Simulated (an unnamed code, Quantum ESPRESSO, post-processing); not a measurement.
# honeycomb CdO, layer by layer, part 5 of 7

Wanted: polarisability and band edges of honeycomb CdO, layer by layer.

Quantum ESPRESSO 7.5; plane-wave DFT, PBE, GBRV ultrasoft pseudopotentials; geometry by the unnamed code with PAW datasets.

So far. Step 7 (Bands along a path, 1 layer: no field): Along this path the valence top lies at Γ and the conduction bottom at Γ. Step 13 (Potential by pp.x, 2 layers): The slope in the vacuum is 0.100 eV/Å for an applied 0.10 V/Å, as it should be.

**14. Band structure, 2 layers: no field**

The input, n2.f0.bands.in:

```
&control
  prefix = 'n2.f0.bands'
  outdir = './out'
  pseudo_dir = './pseudo'
  calculation = 'bands'
  tefield = .true.
  dipfield = .true.
/
&system
  ibrav = 0
  nat = 4
  ntyp = 2
  ecutwfc = 40
  ecutrho = 200
  occupations = 'smearing'
  smearing = 'fd'
  degauss = 0.004
  edir = 3
  emaxpos = 0.97
  eopreg = 0.04
  eamp = 0.0
  nbnd = 22
/
&electrons
  conv_thr = 1e-07
  mixing_beta = 0.4
  electron_maxstep = 120
  mixing_mode = 'local-TF'
/
ATOMIC_SPECIES
  O   15.9990  o_pbe_v1.2.uspp.F.UPF
  Cd  112.4140  cd_pbe_v1.uspp.F.UPF
CELL_PARAMETERS angstrom
  3.73741048714923 0.00000000000000 0.00000000000000
  -1.86870524357462 3.23669242624161 -0.00000000000000
  0.00000000000000 -0.00000000000000 20.30000000000000
ATOMIC_POSITIONS crystal
  O   0.666666666667 0.333333333333 0.438316434862
  Cd  0.333333333333 0.666666666667 0.439192723742
  O   0.333333333333 0.666666666667 0.561683601320
  Cd  0.666666666667 0.333333333333 0.560807240076
K_POINTS crystal_b
4
  0.0000000000 0.0000000000 0.0000000000 12
  0.5000000000 0.0000000000 0.0000000000 12
  0.3333333333 0.3333333333 0.0000000000 12
  0.0000000000 0.0000000000 0.0000000000 1
```

On the command line:

```sh
$ cp -r out/n2.f0.save out/n2.f0.bands.save
$ cp out/n2.f0.xml out/n2.f0.bands.xml
$ OMP_NUM_THREADS=1 mpirun -n 4 pw.x -nk 4 -in n2.f0.bands.in > n2.f0.bands.out
```

Output:

```text
[banner, memory and clock lines left out]
Program PWSCF v.7.5 starts

          URL

     Presently no symmetry can be used with electric field

     Atomic positions and unit cell read from directory:
     ./out/n2.f0.bands.save/

     G-vector sticks info

     bravais-lattice index     =            0
     lattice parameter (alat)  =       7.0627  a.u.
     unit-cell volume          =    1657.1616 (a.u.)^3
     number of atoms/cell      =            4
     number of atomic types    =            2
     number of electrons       =        36.00
     number of Kohn-Sham states=           22
     kinetic-energy cutoff     =      40.0000  Ry
     charge density cutoff     =     200.0000  Ry
     Exchange-correlation= SLA  PW   PBE  PBE
                           (   1   4   3   4   0   0   0)

     celldm(1)=   7.062682  celldm(2)=   0.000000  celldm(3)=   0.000000
     celldm(4)=   0.000000  celldm(5)=   0.000000  celldm(6)=   0.000000

     crystal axes: (cart. coord. in units of alat)
               a(1) = (   1.000000   0.000000   0.000000 )
               a(2) = (  -0.500000   0.866025  -0.000000 )
               a(3) = (   0.000000  -0.000000   5.431568 )

     reciprocal axes: (cart. coord. in units 2 pi/alat)
               b(1) = (  1.000000  0.577350  0.000000 )
               b(2) = ( -0.000000  1.154701  0.000000 )
               b(3) = ( -0.000000  0.000000  0.184109 )

     PseudoPot. # 1 for O  read from file:
     ./pseudo/o_pbe_v1.2.uspp.F.UPF
     Pseudo is Ultrasoft + core correction, Zval =  6.0
     Generated by new atomic code, or converted to UPF format
     Using radial grid of  737 points,  5 beta functions with:
                l(1) =   0
                l(2) =   0
                l(3) =   1
                l(4) =   1
                l(5) =   2
     Q(r) pseudized with  8 coefficients,  rinner =    0.900   0.900   0.900
                                                       0.900   0.900

     PseudoPot. # 2 for Cd read from file:
     ./pseudo/cd_pbe_v1.uspp.F.UPF
     Pseudo is Ultrasoft + core correction, Zval = 12.0
     Generated by new atomic code, or converted to UPF format
     Using radial grid of  889 points,  6 beta functions with:
                l(1) =   0
                l(2) =   0
                l(3) =   1
                l(4) =   1
                l(5) =   2
                l(6) =   2
     Q(r) pseudized with  6 coefficients,  rinner =    1.000   1.000   1.000
                                                       1.000   1.000

     atomic species   valence    mass     pseudopotential
     O                 6.00    15.99900     O ( 1.00)
     Cd               12.00   112.41400     Cd( 1.00)

     No symmetry found

   Cartesian axes

     site n.     atom                  positions (alat units)
         1        O      tau(   1) = (   0.5000000   0.2886751   2.3807456  )
         2        Cd     tau(   2) = (  -0.0000000   0.5773503   2.3855052  )
         3        O      tau(   3) = (  -0.0000000   0.5773503   3.0508228  )
         4        Cd     tau(   4) = (   0.5000000   0.2886751   3.0460628  )

     number of k points=    37  Fermi-Dirac smearing, width (Ry)=  0.0040
                       cart. coord. in units 2pi/alat
        k(    1) = (   0.0000000   0.0000000   0.0000000), wk =   0.0540541
        k(    2) = (   0.0416667   0.0240563   0.0000000), wk =   0.0540541
        k(    3) = (   0.0833333   0.0481125   0.0000000), wk =   0.0540541
        k(    4) = (   0.1250000   0.0721688   0.0000000), wk =   0.0540541
        k(    5) = (   0.1666667   0.0962250   0.0000000), wk =   0.0540541
        k(    6) = (   0.2083333   0.1202813   0.0000000), wk =   0.0540541
        k(    7) = (   0.2500000   0.1443376   0.0000000), wk =   0.0540541
        k(    8) = (   0.2916667   0.1683938   0.0000000), wk =   0.0540541
        k(    9) = (   0.3333333   0.1924501   0.0000000), wk =   0.0540541
        k(   10) = (   0.3750000   0.2165064   0.0000000), wk =   0.0540541
        k(   11) = (   0.4166667   0.2405626   0.0000000), wk =   0.0540541
        k(   12) = (   0.4583333   0.2646189   0.0000000), wk =   0.0540541
        k(   13) = (   0.5000000   0.2886751   0.0000000), wk =   0.0540541
        k(   14) = (   0.4861111   0.3127314   0.0000000), wk =   0.0540541
        k(   15) = (   0.4722222   0.3367877   0.0000000), wk =   0.0540541
        k(   16) = (   0.4583333   0.3608439   0.0000000), wk =   0.0540541
        k(   17) = (   0.4444444   0.3849002   0.0000000), wk =   0.0540541
        k(   18) = (   0.4305556   0.4089564   0.0000000), wk =   0.0540541
        k(   19) = (   0.4166667   0.4330127   0.0000000), wk =   0.0540541
        k(   20) = (   0.4027778   0.4570690   0.0000000), wk =   0.0540541
        k(   21) = (   0.3888889   0.4811252   0.0000000), wk =   0.0540541
        k(   22) = (   0.3750000   0.5051815   0.0000000), wk =   0.0540541
        k(   23) = (   0.3611111   0.5292377   0.0000000), wk =   0.0540541
        k(   24) = (   0.3472222   0.5532940   0.0000000), wk =   0.0540541
        k(   25) = (   0.3333333   0.5773503   0.0000000), wk =   0.0540541
        k(   26) = (   0.3055556   0.5292377   0.0000000), wk =   0.0540541
        k(   27) = (   0.2777778   0.4811252   0.0000000), wk =   0.0540541
        k(   28) = (   0.2500000   0.4330127   0.0000000), wk =   0.0540541
        k(   29) = (   0.2222222   0.3849002   0.0000000), wk =   0.0540541
        k(   30) = (   0.1944444   0.3367877   0.0000000), wk =   0.0540541
        k(   31) = (   0.1666667   0.2886751   0.0000000), wk =   0.0540541
        k(   32) = (   0.1388889   0.2405626   0.0000000), wk =   0.0540541
        k(   33) = (   0.1111111   0.1924501   0.0000000), wk =   0.0540541
        k(   34) = (   0.0833333   0.1443376   0.0000000), wk =   0.0540541
        k(   35) = (   0.0555556   0.0962250   0.0000000), wk =   0.0540541
        k(   36) = (   0.0277778   0.0481125   0.0000000), wk =   0.0540541
        k(   37) = (   0.0000000   0.0000000   0.0000000), wk =   0.0540541

     Dense  grid:    79037 G-vectors     FFT dimensions: (  32,  32, 180)

     Smooth grid:    56657 G-vectors     FFT dimensions: (  30,  30, 160)

     Check: negative core charge=   -0.000002

     The potential is recalculated from file :
     ./out/n2.f0.bands.save/charge-density

     negative rho (up, down):  4.640E-02 0.000E+00

     Adding external electric field

     Computed dipole along edir(3) :
        Dipole                0.0000 Ry au,          0.0001 Debye
        Dipole field          0.0000 Ry au,

        Potential amp.       -0.0000 Ry
        Total length         36.8270 bohr

     Starting wfcs are   26 randomized atomic wfcs

[...]
-18.4547 -18.2842  -8.9108  -8.8497  -8.7586  -8.7038  -8.6194  -8.5132
    -8.3448  -8.0373  -8.0038  -7.8230  -4.5643  -4.4045  -3.3388  -3.1784
    -2.7462  -2.4635   1.0079   1.7868   3.6010   4.1392

          k = 0.3333 0.1925 0.0000 (  7068 PWs)   bands (ev):

   -18.4188 -18.2711  -8.8356  -8.7659  -8.6883  -8.6628  -8.6143  -8.5353
    -8.3461  -8.0352  -7.9963  -7.8156  -4.8067  -4.6526  -3.3660  -3.2758
    -2.9059  -2.4593   1.4399   2.0837   3.8493   4.4241

          k = 0.3750 0.2165 0.0000 (  7066 PWs)   bands (ev):

   -18.3864 -18.2615  -8.7633  -8.7012  -8.6753  -8.6304  -8.5409  -8.5324
    -8.3425  -8.0338  -7.9945  -7.8179  -5.0542  -4.8755  -3.5291  -3.1770
    -3.0447  -2.4627   1.8716   2.3844   4.0438   4.7387

          k = 0.4167 0.2406 0.0000 (  7070 PWs)   bands (ev):

   -18.3600 -18.2558  -8.7384  -8.6965  -8.6040  -8.5897  -8.5177  -8.4648
    -8.3356  -8.0328  -7.9989  -7.8284  -5.2567  -5.0592  -3.6561  -3.1525
    -3.0780  -2.4746   2.2839   2.6686   4.1315   4.6684

          k = 0.4583 0.2646 0.0000 (  7098 PWs)   bands (ev):

   -18.3422 -18.2534  -8.7503  -8.6801  -8.5669  -8.5503  -8.4773  -8.4185
    -8.3298  -8.0321  -8.0063  -7.8415  -5.3886  -5.1812  -3.7369  -3.2209
    -3.0042  -2.4897   2.6299   2.8921   4.1202   4.3411

          k = 0.5000 0.2887 0.0000 (  7084 PWs)   bands (ev):

   -18.3358 -18.2529  -8.7552  -8.6765  -8.5597  -8.5296  -8.4580  -8.4013
    -8.3281  -8.0318  -8.0102  -7.8475  -5.4343  -5.2240  -3.7646  -3.2443
    -2.9763  -2.4970   2.7862   2.9793   4.1248   4.1609

          k = 0.4861 0.3127 0.0000 (  7080 PWs)   bands (ev):

   -18.3352 -18.2528  -8.7542  -8.6773  -8.5644  -8.5277  -8.4646  -8.3921
    -8.3254  -8.0333  -8.0057  -7.8446  -5.4331  -5.2228  -3.7840  -3.2637
    -2.9690  -2.4949   2.8016   2.9942   4.1331   4.1675

          k = 0.4722 0.3368 0.0000 (  7084 PWs)   bands (ev):

   -18.3332 -18.2527  -8.7512  -8.6794  -8.5741  -8.5254  -8.4769  -8.3719
    -8.3184  -8.0374  -7.9920  -7.8360  -5.4294  -5.2195  -3.8404  -3.3174
    -2.9502  -2.4895   2.8469   3.0375   4.1582   4.1874

          k = 0.4583 0.3608 0.0000 (  7104 PWs)   bands (ev):

   -18.3299 -18.2525  -8.7465  -8.6825  -8.5837  -8.5260  -8.4882  -8.3489
    -8.3100  -8.0439  -7.9686  -7.8220  -5.4229  -5.2138  -3.9293  -3.3978
    -2.9251  -2.4826   2.9185   3.1058   4.2008   4.2211

          k = 0.4444 0.3849 0.0000 (  7105 PWs)   bands (ev):

   -18.3255 -18.2524  -8.7403  -8.6859  -8.5901  -8.5299  -8.4964  -8.3263
    -8.3034  -8.0518  -7.9354  -7.8031  -5.4133  -5.2060  -4.0444  -3.4981
    -2.8960  -2.4763   3.0114   3.1936   4.2617   4.2694

          k = 0.4306 0.4090 0.0000 (  7099 PWs)   bands (ev):

   -18.3200 -18.2525  -8.7332  -8.6892  -8.5916  -8.5364  -8.5010  -8.3064
    -8.3007  -8.0607  -7.8936  -7.7800  -5.3998  -5.1959  -4.1787  -3.6124
    -2.8639  -2.4727   3.1194   3.2940   4.3334   4.3420

          k = 0.4167 0.4330 0.0000 (  7113 PWs)   bands (ev):

   -18.3137 -18.2528  -8.7258  -8.6920  -8.5874  -8.5447  -8.5021  -8.3029
    -8.2907  -8.0696  -7.8457  -7.7537  -5.3818  -5.1841  -4.3251  -3.7343
    -2.8290  -2.4729   3.2356   3.3996   4.4143   4.4424

          k = 0.4028 0.4571 0.0000 (  7127 PWs)   bands (ev):

   -18.3068 -18.2536  -8.7186  -8.6941  -8.5778  -8.5532  -8.4999  -8.3099
    -8.2797  -8.0779  -7.7948  -7.7259  -5.3582  -5.1710  -4.4768  -3.8570
    -2.7917  -2.4780   3.3536   3.5029   4.5130   4.5628

          k = 0.3889 0.4811 0.0000 (  7119 PWs)   bands (ev):

   -18.2994 -18.2551  -8.7119  -8.6956  -8.5701  -8.5540  -8.4948  -8.3211
    -8.2739  -8.0849  -7.7448  -7.6983  -5.3278  -5.1580  -4.6271  -3.9733
    -2.7525  -2.4886   3.4676   3.5972   4.6293   4.7018

          k = 0.3750 0.5052 0.0000 (  7117 PWs)   bands (ev):

   -18.2918 -18.2573  -8.7062  -8.6967  -8.5756  -8.5360  -8.4879  -8.3358
    -8.2726  -8.0903  -7.6999  -7.6732  -5.2893  -5.1467  -4.7696  -4.0754
    -2.7121  -2.5050   3.5723   3.6769   4.7614   4.8551

          k = 0.3611 0.5292 0.0000 (  7115 PWs)   bands (ev):

   -18.2843 -18.2604  -8.7017  -8.6975  -8.5820  -8.5128  -8.4809  -8.3524
    -8.2743  -8.0939  -7.6639  -7.6527  -5.2418  -5.1395  -4.8979  -4.1552
    -2.6712  -2.5275   3.6626   3.7370   4.9057   5.0136

          k = 0.3472 0.5533 0.0000 (  7135 PWs)   bands (ev):

   -18.2771 -18.2648  -8.6990  -8.6980  -8.5863  -8.4904  -8.4763  -8.3682
    -8.2770  -8.0960  -7.6409  -7.6390  -5.1857  -5.1378  -5.0044  -4.2058
    -2.6307  -2.5562   3.7320   3.7714   5.0559   5.1586

          k = 0.3333 0.5774 0.0000 (  7131 PWs)   bands (ev):

   -18.2705 -18.2703  -8.6981  -8.6981  -8.5877  -8.4773  -8.4773  -8.3757
    -8.2783  -8.0966  -7.6336  -7.6334  -5.1415  -5.1414  -5.0629  -4.2230
    -2.5915  -2.5913   3.7715   3.7717   5.1804   5.2524

          k = 0.3056 0.5292 0.0000 (  7107 PWs)   bands (ev):

   -18.2861 -18.2596  -8.7014  -8.6964  -8.5841  -8.5035  -8.5029  -8.3459
    -8.2747  -8.0941  -7.6696  -7.6487  -5.2004  -5.1482  -4.9098  -4.1593
    -2.6809  -2.5198   3.6212   3.7151   4.8745   5.2415

          k = 0.2778 0.4811 0.0000 (  7105 PWs)   bands (ev):

   -18.3084 -18.2533  -8.7096  -8.6907  -8.5907  -8.5587  -8.5468  -8.3012
    -8.2816  -8.0858  -7.7594  -7.6907  -5.1832  -5.1158  -4.6679  -3.9928
    -2.7945  -2.4625   3.2415   3.4506   4.6632   5.2459

          k = 0.2500 0.4330 0.0000 (  7105 PWs)   bands (ev):

   -18.3375 -18.2527  -8.7340  -8.6845  -8.6266  -8.6256  -8.5575  -8.3268
    -8.2802  -8.0730  -7.8632  -7.7375  -5.0747  -5.0134  -4.3772  -3.7595
    -2.9268  -2.4238   2.7230   3.0582   4.4754   5.2863

          k = 0.2222 0.3849 0.0000 (  7093 PWs)   bands (ev):

   -18.3728 -18.2581  -8.7939  -8.7294  -8.6419  -8.6337  -8.5781  -8.4162
    -8.2935  -8.0615  -7.9383  -7.7718  -4.8988  -4.8359  -4.0560  -3.4869
    -3.0658  -2.4058   2.1586   2.6294   4.2229   4.8930

          k = 0.1944 0.3368 0.0000 (  7073 PWs)   bands (ev):

   -18.4130 -18.2691  -8.8694  -8.8100  -8.6471  -8.6199  -8.6018  -8.5297
    -8.3178  -8.0543  -7.9761  -7.7946  -4.6872  -4.5943  -3.7312  -3.1966
    -3.1825  -2.4071   1.5924   2.2102   3.9168   4.4911

          k = 0.1667 0.2887 0.0000 (  7075 PWs)   bands (ev):

   -18.4562 -18.2847  -8.9415  -8.8887  -8.7352  -8.6774  -8.5684  -8.5606
    -8.3281  -8.0508  -7.9966  -7.8157  -4.4897  -4.3088  -3.4691  -3.1873
    -2.9071  -2.4221   1.0446   1.8201   3.5963   4.1492

          k = 0.1389 0.2406 0.0000 (  7073 PWs)   bands (ev):

   -18.4997 -18.3033  -9.0017  -8.9583  -8.8357  -8.7958  -8.5228  -8.5162
    -8.3266  -8.0497  -8.0134  -7.8416  -4.3803  -4.0057  -3.3224  -2.9762
    -2.6349  -2.4394   0.5257   1.4676   3.2944   3.8385

          k = 0.1111 0.1925 0.0000 (  7047 PWs)   bands (ev):

   -18.5408 -18.3228  -9.0467  -9.0153  -8.9287  -8.9024  -8.4740  -8.4627
    -8.3204  -8.0502  -8.0291  -7.8738  -4.3926  -3.7188  -3.1062  -2.7193
    -2.4434  -2.3924   0.0407   1.1570   3.0322   3.5226

          k = 0.0833 0.1443 0.0000 (  7037 PWs)   bands (ev):

   -18.5764 -18.3409  -9.0768  -9.0585  -9.0059  -8.9894  -8.4291  -8.4069
    -8.3132  -8.0515  -8.0424  -7.9110  -4.4728  -3.4872  -2.8050  -2.4992
    -2.4081  -2.1961  -0.4087   0.8930   2.8214   3.2718

          k = 0.0556 0.0962 0.0000 (  7039 PWs)   bands (ev):

   -18.6040 -18.3556  -9.0944  -9.0878  -9.0631  -9.0532  -8.3948  -8.3547
    -8.3065  -8.0534  -8.0511  -7.9488  -4.5617  -3.3393  -2.4708  -2.3325
    -2.3313  -2.0510  -0.8219   0.6842   2.6679   3.0899

          k = 0.0278 0.0481 0.0000 (  7053 PWs)   bands (ev):

   -18.6215 -18.3652  -9.1047  -9.1029  -9.0983  -9.0922  -8.3747  -8.3146
    -8.3010  -8.0551  -8.0550  -7.9796  -4.6258  -3.2690  -2.2475  -2.2468
    -2.1250  -1.9633  -1.1878   0.5461   2.5748   2.9795

          k = 0.0000 0.0000 0.0000 (  7031 PWs)   bands (ev):

   -18.6275 -18.3685  -9.1101  -9.1101  -9.1053  -9.1053  -8.3684  -8.2988
    -8.2988  -8.0559  -8.0559  -7.9919  -4.6489  -3.2497  -2.2100  -2.2100
    -1.9341  -1.9341  -1.3925   0.4971   2.5436   2.9424

     XML data file, pseudopotentials, collected wavefunctions

```

Read from the output:

* dipole along the normal: 2.08e-5 e·Å
* valence top, on the run's zero: -1.934 eV
* conduction bottom, on the run's zero: -1.393 eV
* gap by band count: 0.5416 eV

Band numbers count within the set of bands kept for display. Electronic bands along the path, in eV, zero at the highest filled level of the SCF mesh; v1 is the highest filled band, c1 the lowest empty one:

| point | v4 | v3 | v2 | v1 | c1 | c2 | c3 | c4 |
| --- | --- | --- | --- | --- | --- | --- | --- | --- |
| Γ | -0.28 | -0.28 | 0.00 | 0.00 | 0.54 | 2.43 | 4.48 | 4.88 |
| halfway | -1.38 | -1.04 | -0.64 | -0.53 | 2.52 | 3.44 | 5.28 | 5.81 |
| M | -1.83 | -1.31 | -1.04 | -0.56 | 4.72 | 4.91 | 6.06 | 6.10 |
| halfway | -2.39 | -1.80 | -0.89 | -0.54 | 5.17 | 5.33 | 6.35 | 6.38 |
| K | -3.13 | -2.29 | -0.66 | -0.66 | 5.71 | 5.71 | 7.11 | 7.19 |
| halfway | -1.53 | -1.25 | -0.97 | -0.49 | 2.98 | 3.75 | 5.53 | 6.08 |
| Γ | -0.28 | -0.28 | 0.00 | 0.00 | 0.54 | 2.43 | 4.48 | 4.88 |

Along this path the valence top lies at Γ and the conduction bottom at Γ.

**15. Polarisability from the dipole between 0 and 0.1 V/A, 2 layers**

This step gave:

| Item | Value |
| --- | --- |
| change of slope in the vacuum | 0.10000 eV/Å |
| polarisability a cell | 4.251 Å³ |
| sheet polarisability 4πα/A | 4.416 Å |

Table of change of the potential energy, second field less first by z:

z (Å), change of the potential energy, second field less first (eV) and a bar from the least value:
```
      0.0     -0.396 #######
      0.5     -0.743 
      1.0     -0.693 #
      1.5     -0.643 ##
      2.0     -0.593 ###
      2.5     -0.543 ####
      3.0     -0.493 #####
      3.5     -0.443 ######
      4.0     -0.393 #######
      4.5     -0.343 ########
      5.0     -0.293 #########
      5.5     -0.243 ##########
      6.0     -0.194 ###########
      6.5     -0.146 ############
      7.0     -0.100 #############
      7.5     -0.061 ##############
      8.0     -0.034 ###############
      8.5     -0.024 ###############
      9.0     -0.019 ###############
      9.5     -0.014 ###############
     10.0     -0.004 ###############
     10.5      0.009 ###############
     11.0      0.016 ################
     11.5      0.021 ################
     12.0      0.027 ################
     12.5      0.044 ################
     13.0      0.077 #################
     13.5      0.119 ##################
     14.0      0.167 ###################
     14.5      0.216 ####################
     15.0      0.265 #####################
     15.5      0.315 ######################
     16.0      0.365 #######################
     16.5      0.415 ########################
     17.0      0.465 #########################
     17.5      0.515 ##########################
     18.0      0.565 ###########################
     18.5      0.615 ############################
     19.0      0.665 #############################
     19.5      0.715 ##############################
     20.0      0.161 ###################
```

(Continued in part 6 of 7.)

[Logs are printed without paths, hosts, clocks, repeated set-up lines and the standing remarks that a program may print on its own settings, such as how far it seeks lower states.]

[Hosts, paths, dates, database ids (printed as entryN), source tags and the programs' standing remarks are cut or masked in the printed files.]

[Maps of the electrostatic potential energy from the unnamed code leave out the sawtooth potential of an applied field or a dipole correction, so their vacuum need not be flat; planar profiles and work functions include it.]
